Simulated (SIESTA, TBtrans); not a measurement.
# 1 layer of Cu in Pd(100), on the host's in-plane sites: electron transport, first of a series

How does the conductance change along a series of junctions, the first being 1 layer of Cu in Pd(100), on the host's in-plane sites? The current runs along the third cell vector; the first and last atoms are layers of the leads.

Calculated with SIESTA 5.4.2 and TBtrans 5.4.2; PBEsol, numerical atomic orbitals (DZP), PseudoDojo norm-conserving files converted to PSML; Green functions with half-infinite leads, in the first sound run; inputs show where later runs differ.

Report form: the programs' logs are mostly left out.

In doubt: a PseudoDojo file used here is known to give poor structures and forces, which bears on pressures, cells, forces and phonons.

### Step 1. Set-up

The cell holds 14 atoms: 13 Pd and 1 Cu. Its edges and angles: a = 2.786 Å, b = 2.786 Å, c = 27.163 Å, α = 90.0°, β = 90.0°, γ = 90.0°. Regions: left electrode layer, 4 atoms (4 Pd); scattering region, 6 atoms (5 Pd and 1 Cu); right electrode layer, 4 atoms (4 Pd). The structure's axis is c.

Structure file:

```cif
data_structure
_symmetry_space_group_name_H-M 'P 1'
_symmetry_Int_Tables_number 1
_cell_length_a 2.7860
_cell_length_b 2.7860
_cell_length_c 27.1634
_cell_angle_alpha 90.000
_cell_angle_beta 90.000
_cell_angle_gamma 90.000
_cell_volume 210.84
loop_
_atom_site_label
_atom_site_type_symbol
_atom_site_fract_x
_atom_site_fract_y
_atom_site_fract_z
_atom_site_occupancy
Pd1 Pd 0.00000 0.00000 0.03626 1
Pd2 Pd 0.50000 0.50000 0.10879 1
Pd3 Pd 0.00000 0.00000 0.18131 1
Pd4 Pd 0.50000 0.50000 0.25383 1
Pd5 Pd 0.00000 0.00000 0.32636 1
Pd6 Pd 0.50000 0.50000 0.39888 1
Cu7 Cu 0.00000 0.00000 0.46374 1
Pd8 Pd 0.50000 0.50000 0.52859 1
Pd9 Pd 0.00000 0.00000 0.60112 1
Pd10 Pd 0.50000 0.50000 0.67364 1
Pd11 Pd 0.00000 0.00000 0.74617 1
Pd12 Pd 0.50000 0.50000 0.81869 1
Pd13 Pd 0.00000 0.00000 0.89121 1
Pd14 Pd 0.50000 0.50000 0.96374 1
```

### Step 2. Bulk run of the lead

The half-infinite leads enter through self-energies, which come from the Hamiltonian of one bulk principal layer. This run also gives the lead's Fermi level, to which the junction is matched.

Input file ELEC.fdf:

```
SystemLabel ELEC
NumberOfAtoms 4
NumberOfSpecies 2
%block ChemicalSpeciesLabel
  1 46 Pd
  2 29 Cu
%endblock ChemicalSpeciesLabel
LatticeConstant 1.0 Ang
%block LatticeVectors
  2.786001 0.000000 0.000000
  0.000000 2.786001 0.000000
  0.000000 0.000000 7.880000
%endblock LatticeVectors
AtomicCoordinatesFormat Ang
%block AtomicCoordinatesAndAtomicSpecies
  0.000000 0.000000 0.985000 1
  1.393000 1.393000 2.955000 1
  0.000000 0.000000 4.925000 1
  1.393000 1.393000 6.895000 1
%endblock AtomicCoordinatesAndAtomicSpecies
XC.Functional GGA
XC.Authors PBEsol
PAO.BasisSize DZP
PAO.EnergyShift 0.01 Ry
PAO.SplitNorm 0.15
Mesh.Cutoff 300 Ry
ElectronicTemperature 300 K
Spin non-polarized
MaxSCFIterations 200
SCF.MustConverge true
SCF.DM.Tolerance 0.0001
SCF.H.Tolerance 0.001 eV
SCF.Mixer.Method Pulay
SCF.Mixer.Weight 0.05
SCF.Mixer.History 10
WriteMullikenPop 1
%block kgrid.MonkhorstPack
  10 0 0 0.0
  0 10 0 0.0
  0 0 12 0.0
%endblock kgrid.MonkhorstPack
Diag.ParallelOverK true
TS.HS.Save true
TS.DE.Save true
```

Launch:

```bash
$ OMP_NUM_THREADS=1 mpirun -n 4 siesta ELEC.fdf > s0.lead.out
```

Elapsed: 12 s, on 4 MPI ranks of Arm Neoverse V2, shared host; peak memory 0.72 GiB.

Numbers from this step:

```
free energy                                    : -14675.0820 eV
Fermi energy                                   : -5.593 eV
orbitals                                       : 76
largest coupling past the next principal layer : 0 eV
```

SIESTA lists orbital radii in bohr. The longest on the lead's atoms, 7.43 bohr, is 3.93 Å, so two such orbitals overlap up to 7.86 Å; the nearest atoms of layers two apart are 10.05 Å apart. The projectors of the pseudopotentials let the Hamiltonian reach a little farther than the overlap.

A principal layer may touch only the next one. The stored Hamiltonian has no element past the next layer.

### Step 3. The junction at zero bias, 14 atoms, case layers 1

This step: PBEsol, numerical atomic orbitals (DZP), PseudoDojo norm-conserving files converted to PSML; periodic run of the junction (SIESTA 5.4.2).

The junction runs as a periodic cell, and its Hamiltonian is saved for the transmission.

Input file DEV.fdf:

```
SystemLabel DEV
NumberOfAtoms 14
NumberOfSpecies 2
%block ChemicalSpeciesLabel
  1 46 Pd
  2 29 Cu
%endblock ChemicalSpeciesLabel
LatticeConstant 1.0 Ang
%block LatticeVectors
  2.786001 0.000000 0.000000
  0.000000 2.786001 0.000000
  0.000000 0.000000 27.163394
%endblock LatticeVectors
AtomicCoordinatesFormat Ang
%block AtomicCoordinatesAndAtomicSpecies
  0.000000 0.000000 0.985000 1
  1.393000 1.393000 2.955000 1
  0.000000 0.000000 4.925000 1
  1.393000 1.393000 6.895000 1
  0.000000 0.000000 8.865000 1
  1.393000 1.393000 10.835000 1
  0.000000 0.000000 12.596697 2
  1.393000 1.393000 14.358394 1
  0.000000 0.000000 16.328394 1
  1.393000 1.393000 18.298394 1
  0.000000 0.000000 20.268394 1
  1.393000 1.393000 22.238394 1
  0.000000 0.000000 24.208394 1
  1.393000 1.393000 26.178394 1
%endblock AtomicCoordinatesAndAtomicSpecies
XC.Functional GGA
XC.Authors PBEsol
PAO.BasisSize DZP
PAO.EnergyShift 0.01 Ry
PAO.SplitNorm 0.15
Mesh.Cutoff 300 Ry
ElectronicTemperature 300 K
Spin non-polarized
MaxSCFIterations 200
SCF.MustConverge true
SCF.DM.Tolerance 0.0001
SCF.H.Tolerance 0.001 eV
SCF.Mixer.Method Pulay
SCF.Mixer.Weight 0.05
SCF.Mixer.History 10
WriteMullikenPop 1
%block kgrid.MonkhorstPack
  10 0 0 0.0
  0 10 0 0.0
  0 0 2 0.0
%endblock kgrid.MonkhorstPack
%block TS.Elecs
  Left
  Right
%endblock TS.Elecs
%block TS.Elec.Left
  HS ELEC.TSHS
  DM-init bulk
  chemical-potential Left
  semi-inf-direction -A3
  electrode-position 1
  bulk true
  Eta 0.0001 eV
  Out-of-core false
  tbt.Out-of-core false
%endblock TS.Elec.Left
%block TS.Elec.Right
  HS ELEC.TSHS
  DM-init bulk
  chemical-potential Right
  semi-inf-direction +A3
  electrode-position end -1
  bulk true
  Eta 0.0001 eV
  Out-of-core false
  tbt.Out-of-core false
%endblock TS.Elec.Right
%block TS.ChemPots
  Left
  Right
%endblock TS.ChemPots
%block TS.ChemPot.Left
  mu V/2
  contour.eq
    begin
      C-Left
      T-Left
    end
%endblock TS.ChemPot.Left
%block TS.Contour.C-Left
  part circle
  from -130.0 eV + V/2 to -10 kT + V/2
  points 40
  method g-legendre
%endblock TS.Contour.C-Left
%block TS.Contour.T-Left
  part tail
  from prev to inf
  points 10
  method g-fermi
%endblock TS.Contour.T-Left
%block TS.ChemPot.Right
  mu -V/2
  contour.eq
    begin
      C-Right
      T-Right
    end
%endblock TS.ChemPot.Right
%block TS.Contour.C-Right
  part circle
  from -130.0 eV - V/2 to -10 kT - V/2
  points 40
  method g-legendre
%endblock TS.Contour.C-Right
%block TS.Contour.T-Right
  part tail
  from prev to inf
  points 10
  method g-fermi
%endblock TS.Contour.T-Right
TS.Elecs.Neglect.Principal true
TS.Contours.Eq.Pole 2.5 eV
%block TS.Contours.nEq
  neq
%endblock TS.Contours.nEq
%block TS.Contour.nEq.neq
  part line
  from -|V|/2 - 5 kT to |V|/2 + 5 kT
  delta 0.02 eV
  method mid-rule
%endblock TS.Contour.nEq.neq
Diag.ParallelOverK true
SaveElectrostaticPotential true
DM.UseSaveDM true
SolutionMethod diagon
TS.HS.Save true
```

Launch:

```bash
$ OMP_NUM_THREADS=1 mpirun -n 4 siesta DEV.fdf > s0.scf0.out
```

It took 3 min on 4 MPI ranks; peak memory 0.94 GiB.

Numbers from this step:

| Property | Result |
| --- | --- |
| free energy | -52848.3823 eV |
| Fermi energy | -5.374 eV |
| orbitals | 266 |
| lead step | -0.002305 eV |

This run is periodic; the leads' self-energies come in only at the next step. Counted from each run's Fermi level, the end layer's on-site energies lie 0.0023 eV from those of the bulk electrode, a small step on average.

### Step 4. T(E) at 0 V, 14 atoms, case layers 1

This step: PBEsol, numerical atomic orbitals (DZP), PseudoDojo norm-conserving files converted to PSML; Hamiltonian of the periodic cell between leads' self-energies (TBtrans 5.4.2).

T(E) comes from the Green function of the saved Hamiltonian with both leads attached, energy by energy.

Input file TBT.fdf:

```
TS.Voltage 0 eV
TBT.HS DEV.TSHS
%block TBT.k
  18 0 0 0.0
  0 18 0 0.0
  0 0 1 0.0
%endblock TBT.k
%block TBT.Contour.line
  from -1.02 eV to 1.02 eV
  delta 0.04 eV
  method mid-rule
%endblock TBT.Contour.line
TBT.T.Bulk true
TBT.DOS.Gf true
TBT.T.Eig 0
TBT.Elecs.Eta 0.0001 eV
%include DEV.fdf
```

Launch:

```bash
$ OMP_NUM_THREADS=1 mpirun -n 4 tbtrans TBT.fdf > s0.tbt0.out
```

It took 90 s on 4 MPI ranks; peak memory 0.19 GiB.

This step gave:

```yaml
transmission_at_the_fermi_level: 0.8753
open_channels_of_the_lead: 1.666
conductance: 0.8928 G₀
conductance_per_area: 8.91e14 S/m²
thermopower: 21.05 μV/K
```

One spin. Transmission against energy, zero at the Fermi level:

```csv
energy (eV),transmission
-1.000,1.50
-0.920,1.47
-0.800,1.51
-0.720,1.57
-0.600,1.63
-0.520,1.58
-0.440,1.56
-0.320,1.50
-0.240,1.47
-0.160,1.38
-0.040,0.985
0.000,0.875
0.040,0.782
0.160,0.631
0.240,0.566
0.320,0.553
0.440,0.578
0.520,0.606
0.600,0.632
0.720,0.652
0.800,0.660
0.920,0.673
1.000,0.704
```

At the mean Fermi level; k in fractions of b1, b2. Transmission by k, the first 40 of 164 rows:

```csv
k1,k2,weight,t
-0.4444,0,0.006173,3.55e-7
-0.3889,0,0.006173,1.014
-0.3333,0,0.006173,1.375
-0.2778,0,0.006173,1.522
-0.2222,0,0.006173,1.525
-0.1667,0,0.006173,0.9935
-0.1111,0,0.006173,1.391
-0.05556,0,0.006173,1.759
0,0,0.003086,1.98
0.5,0,0.003086,1.16e-6
-0.4444,0.05556,0.006173,1.16e-7
-0.3889,0.05556,0.006173,6.12e-6
-0.3333,0.05556,0.006173,0.9954
-0.2778,0.05556,0.006173,0.9946
-0.2222,0.05556,0.006173,1.263
-0.1667,0.05556,0.006173,1.089
-0.1111,0.05556,0.006173,1.397
-0.05556,0.05556,0.006173,1.47
0,0.05556,0.006173,1.759
0.05556,0.05556,0.006173,1.47
0.1111,0.05556,0.006173,1.397
0.1667,0.05556,0.006173,1.089
0.2222,0.05556,0.006173,1.263
0.2778,0.05556,0.006173,0.9946
0.3333,0.05556,0.006173,0.9954
0.3889,0.05556,0.006173,6.12e-6
0.4444,0.05556,0.006173,1.16e-7
0.5,0.05556,0.006173,7.67e-7
-0.4444,0.1111,0.006173,1.84e-7
-0.3889,0.1111,0.006173,3.48e-8
-0.3333,0.1111,0.006173,0.9911
-0.2778,0.1111,0.006173,0.991
-0.2222,0.1111,0.006173,1.235
-0.1667,0.1111,0.006173,1.436
-0.1111,0.1111,0.006173,1.512
-0.05556,0.1111,0.006173,1.397
0,0.1111,0.006173,1.391
0.05556,0.1111,0.006173,1.397
0.1111,0.1111,0.006173,1.512
0.1667,0.1111,0.006173,1.436
```

Mulliken DOS an atom, one spin over height of the atomic layer and energy from the Fermi level.

Ten even steps from '_' (0.06 states/eV) to '@' (3.64 states/eV), each cell a mean:
```
____________
____________
____________
____________
____________
____________
____________
____________
____________
..______....
--..__..::::
--::__::--==
==--..--====
==::..::==--
--::..::::::
::::..::::::
::::..::::..
::::::::::::
::::::::::::
::::::::::::
..::::::....
--==@@==--::
```
Columns: height of the atomic layer (Å) from 8.87 to 18.3 (not evenly spaced); rows upwards: energy from the Fermi level (eV) from -1 to 1.

One spin. The open channels of the lead by energy, zero at the Fermi level:

energy (eV), open channels of the lead and a bar from the least value:
```
   -1.000       2.22 #########################
   -0.920       2.11 ########################
   -0.800       2.16 ########################
   -0.720       2.22 #########################
   -0.600       2.23 ##########################
   -0.520       2.23 ##########################
   -0.440       2.40 ############################
   -0.320       2.40 ############################
   -0.240       2.34 ###########################
   -0.160       2.51 ##############################
   -0.040       1.92 #####################
    0.000       1.67 #################
    0.040       1.42 #############
    0.160       0.94 #####
    0.240       0.72 ##
    0.320       0.60 
    0.440       0.64 #
    0.520       0.63 #
    0.600       0.68 #
    0.720       0.68 #
    0.800       0.71 ##
    0.920       0.71 ##
    1.000       0.76 ###
```

One spin; device region. Density of states, device against energy, zero at the Fermi level; read off at these points:

```csv
energy (eV),"density of states, device (states/eV)"
-1.000,18.3
-0.920,5.02
-0.880,4.47
-0.800,5.44
-0.720,5.60
-0.640,6.35
-0.600,4.80
-0.520,4.86
-0.440,5.25
-0.360,5.57
-0.320,5.98
-0.240,6.31
-0.200,8.23
-0.160,8.13
-0.120,7.52
-0.040,6.62
0.000,5.80
0.040,5.62
0.120,2.53
0.160,2.36
0.240,0.844
0.320,0.569
0.360,0.754
0.440,0.687
0.520,1.97
0.600,0.548
0.640,0.554
0.720,0.511
0.800,0.502
0.880,0.495
0.920,0.517
1.000,0.603
```

The conductance is 0.893 G0. By hand: With G0 = 2e²/h = 77.48 µS, G = 0.893 × 77.48 µS = 69.2 µS, a resistance of 14.5 kΩ a cell. Mott's formula S = −(π²k²T/3e) d ln T/dE has the factor 7.33 µV/K × eV at 300 K; T(−0.05 eV) = 1.029 and T(+0.05 eV) = 0.7686 give a slope of -2.91 per eV and S ≈ 21.3 µV/K, against 21.0 from the full integral. Per area that is a resistance of 0.00112 Ω µm², or 0.526 fΩ m² once the contact resistance of the lead's 1.681 channels (thermal mean) is taken off.

### Step 5. Self-consistent junction, 0 V, 14 atoms, case layers 2

This step: PBEsol, numerical atomic orbitals (DZP), PseudoDojo norm-conserving files converted to PSML; periodic run of the junction (SIESTA 5.4.2).

System of this step: 2 layers of Cu in Pd(100), on the host's in-plane sites. The cell holds 14 atoms: 12 Pd and 2 Cu. Cell: a = 2.786 Å, b = 2.786 Å, c = 26.747 Å, α = 90.0°, β = 90.0°, γ = 90.0°. Regions: left electrode layer, 4 atoms (4 Pd); scattering region, 6 atoms (4 Pd and 2 Cu); right electrode layer, 4 atoms (4 Pd). The structure's axis is c.

Changed here: layers 2.

DEV.fdf, as its differences from that of step 3:

```diff
@@ -11,3 +11,3 @@
   0.000000 2.786001 0.000000
-  0.000000 0.000000 27.163394
+  0.000000 0.000000 26.746789
 %endblock LatticeVectors
@@ -22,9 +22,9 @@
   0.000000 0.000000 12.596697 2
-  1.393000 1.393000 14.358394 1
-  0.000000 0.000000 16.328394 1
-  1.393000 1.393000 18.298394 1
-  0.000000 0.000000 20.268394 1
-  1.393000 1.393000 22.238394 1
-  0.000000 0.000000 24.208394 1
-  1.393000 1.393000 26.178394 1
+  1.393000 1.393000 14.150091 2
+  0.000000 0.000000 15.911789 1
+  1.393000 1.393000 17.881789 1
+  0.000000 0.000000 19.851789 1
+  1.393000 1.393000 21.821789 1
+  0.000000 0.000000 23.791789 1
+  1.393000 1.393000 25.761789 1
 %endblock AtomicCoordinatesAndAtomicSpecies
```

Launch:

```bash
$ OMP_NUM_THREADS=1 mpirun -n 4 siesta DEV.fdf > s1.scf0.out
```

The job ended after 2.1 min (4 MPI ranks; peak memory 0.93 GiB).

Counted from each run's Fermi level, the end layer's on-site energies lie 0.0015 eV from those of the bulk electrode, a small step on average.

### Step 6. Transmission at zero bias, 14 atoms, case layers 2

This step: PBEsol, numerical atomic orbitals (DZP), PseudoDojo norm-conserving files converted to PSML; Hamiltonian of the periodic cell between leads' self-energies (TBtrans 5.4.2).

TBT.fdf is that of step 4.

Launch:

```bash
$ OMP_NUM_THREADS=1 mpirun -n 4 tbtrans TBT.fdf > s1.tbt0.out
```

Elapsed: 86 s, on 4 MPI ranks; peak memory 0.19 GiB.

One spin. Transmission against energy, zero at the Fermi level:

```csv
energy (eV),transmission
-1.000,1.15
-0.960,1.07
-0.880,1.02
-0.840,1.03
-0.800,0.984
-0.720,0.964
-0.680,0.927
-0.640,0.911
-0.560,0.997
-0.520,0.975
-0.440,0.945
-0.400,0.900
-0.360,0.864
-0.280,0.871
-0.240,0.836
-0.200,0.771
-0.120,0.688
-0.080,0.635
-0.040,0.602
0.000,0.581
0.040,0.566
0.080,0.577
0.120,0.560
0.200,0.553
0.240,0.549
0.280,0.549
0.360,0.567
0.400,0.574
0.440,0.575
0.520,0.617
0.560,0.622
0.640,0.642
0.680,0.646
0.720,0.648
0.800,0.653
0.840,0.658
0.880,0.661
0.960,0.674
1.000,0.679
```

The conductance is 0.588 G0, 0.66 times that of the case layers 1. Per area that is a resistance of 0.00170 Ω µm², or 1.11 fΩ m² once the contact resistance of the lead's 1.681 channels (thermal mean) is taken off.

### Step 7. The junction at zero bias, 16 atoms, case layers 3

This step: PBEsol, numerical atomic orbitals (DZP), PseudoDojo norm-conserving files converted to PSML; periodic run of the junction (SIESTA 5.4.2).

System of this step: 3 layers of Cu in Pd(100), on the host's in-plane sites. The cell holds 16 atoms: 13 Pd and 3 Cu. Cell: a = 2.786 Å, b = 2.786 Å, c = 30.270 Å, α = 90.0°, β = 90.0°, γ = 90.0°. Regions: left electrode layer, 4 atoms (4 Pd); scattering region, 8 atoms (5 Pd and 3 Cu); right electrode layer, 4 atoms (4 Pd). The structure's axis is c.

Changed here: layers 3.

DEV.fdf, as its differences from that of step 5:

```diff
@@ -1,3 +1,3 @@
 SystemLabel DEV
-NumberOfAtoms 14
+NumberOfAtoms 16
 NumberOfSpecies 2
@@ -11,3 +11,3 @@
   0.000000 2.786001 0.000000
-  0.000000 0.000000 26.746789
+  0.000000 0.000000 30.270183
 %endblock LatticeVectors
@@ -23,8 +23,10 @@
   1.393000 1.393000 14.150091 2
-  0.000000 0.000000 15.911789 1
-  1.393000 1.393000 17.881789 1
-  0.000000 0.000000 19.851789 1
-  1.393000 1.393000 21.821789 1
-  0.000000 0.000000 23.791789 1
-  1.393000 1.393000 25.761789 1
+  0.000000 0.000000 15.703486 2
+  1.393000 1.393000 17.465183 1
+  0.000000 0.000000 19.435183 1
+  1.393000 1.393000 21.405183 1
+  0.000000 0.000000 23.375183 1
+  1.393000 1.393000 25.345183 1
+  0.000000 0.000000 27.315183 1
+  1.393000 1.393000 29.285183 1
 %endblock AtomicCoordinatesAndAtomicSpecies
```

Launch:

```bash
$ OMP_NUM_THREADS=1 mpirun -n 4 siesta DEV.fdf > s2.scf0.out
```

The job ended after 3.3 min (4 MPI ranks; peak memory 0.97 GiB).

Counted from each run's Fermi level, the end layer's on-site energies lie 0.0014 eV from those of the bulk electrode, a small step on average.

### Step 8. Transmission at zero bias, 16 atoms, case layers 3

This step: PBEsol, numerical atomic orbitals (DZP), PseudoDojo norm-conserving files converted to PSML; Hamiltonian of the periodic cell between leads' self-energies (TBtrans 5.4.2).

TBT.fdf is that of step 6.

Launch:

```bash
$ OMP_NUM_THREADS=1 mpirun -n 4 tbtrans TBT.fdf > s2.tbt0.out
```

It took 92 s on 4 MPI ranks; peak memory 0.21 GiB.

One spin. Transmission against energy, zero at the Fermi level:

energy (eV), transmission and a bar from the least value:
```
   -1.000      0.854 ###########################
   -0.960      0.774 ####################
   -0.920      0.805 #######################
   -0.880      0.758 ###################
   -0.840      0.774 ####################
   -0.800      0.728 ################
   -0.720      0.793 ######################
   -0.680      0.784 #####################
   -0.640      0.769 ####################
   -0.560      0.829 #########################
   -0.520      0.829 #########################
   -0.480      0.886 ##############################
   -0.440      0.850 ###########################
   -0.400      0.815 ########################
   -0.360      0.836 ##########################
   -0.280      0.876 #############################
   -0.240      0.814 ########################
   -0.200      0.775 ####################
   -0.120      0.670 ###########
   -0.080      0.626 #######
   -0.040      0.603 #####
    0.000      0.560 #
    0.040      0.547 
    0.080      0.566 ##
    0.120      0.559 #
    0.200      0.557 #
    0.240      0.556 #
    0.280      0.556 #
    0.360      0.575 ##
    0.400      0.580 ###
    0.440      0.580 ###
    0.520      0.609 ######
    0.560      0.619 ######
    0.640      0.652 #########
    0.680      0.653 #########
    0.720      0.654 #########
    0.800      0.671 ###########
    0.840      0.676 ###########
    0.880      0.677 ############
    0.960      0.688 ############
    1.000      0.688 ############
```

The conductance is 0.575 G0, 0.64 times that of the case layers 1. Per area that is a resistance of 0.00174 Ω µm², or 1.15 fΩ m² once the contact resistance of the lead's 1.681 channels (thermal mean) is taken off.

### Step 9. The junction at zero bias, 16 atoms, case layers 4

This step: PBEsol, numerical atomic orbitals (DZP), PseudoDojo norm-conserving files converted to PSML; periodic run of the junction (SIESTA 5.4.2).

System of this step: 4 layers of Cu in Pd(100), on the host's in-plane sites. The cell holds 16 atoms: 12 Pd and 4 Cu. Its edges and angles: a = 2.786 Å, b = 2.786 Å, c = 29.854 Å, α = 90.0°, β = 90.0°, γ = 90.0°. Regions: left electrode layer, 4 atoms (4 Pd); scattering region, 8 atoms (4 Pd and 4 Cu); right electrode layer, 4 atoms (4 Pd). The structure's axis is c.

Changed here: layers 4.

DEV.fdf, as its differences from that of step 7:

```diff
@@ -11,3 +11,3 @@
   0.000000 2.786001 0.000000
-  0.000000 0.000000 30.270183
+  0.000000 0.000000 29.853577
 %endblock LatticeVectors
@@ -24,9 +24,9 @@
   0.000000 0.000000 15.703486 2
-  1.393000 1.393000 17.465183 1
-  0.000000 0.000000 19.435183 1
-  1.393000 1.393000 21.405183 1
-  0.000000 0.000000 23.375183 1
-  1.393000 1.393000 25.345183 1
-  0.000000 0.000000 27.315183 1
-  1.393000 1.393000 29.285183 1
+  1.393000 1.393000 17.256880 2
+  0.000000 0.000000 19.018577 1
+  1.393000 1.393000 20.988577 1
+  0.000000 0.000000 22.958577 1
+  1.393000 1.393000 24.928577 1
+  0.000000 0.000000 26.898577 1
+  1.393000 1.393000 28.868577 1
 %endblock AtomicCoordinatesAndAtomicSpecies
```

Launch:

```bash
$ OMP_NUM_THREADS=1 mpirun -n 4 siesta DEV.fdf > s3.scf0.out
```

Elapsed: 3.3 min, on 4 MPI ranks; peak memory 0.97 GiB.

Counted from each run's Fermi level, the end layer's on-site energies lie 3.8e-4 eV from those of the bulk electrode, a small step on average.

(Continued in part 2 of 2.)

[Logs are printed without paths, hosts, clocks, repeated set-up lines and the standing remarks that a program may print on its own settings, such as how far it seeks lower states.]

[Hosts, paths, dates, database ids (printed as entryN), source tags and the programs' standing remarks are cut or masked in the printed files.]
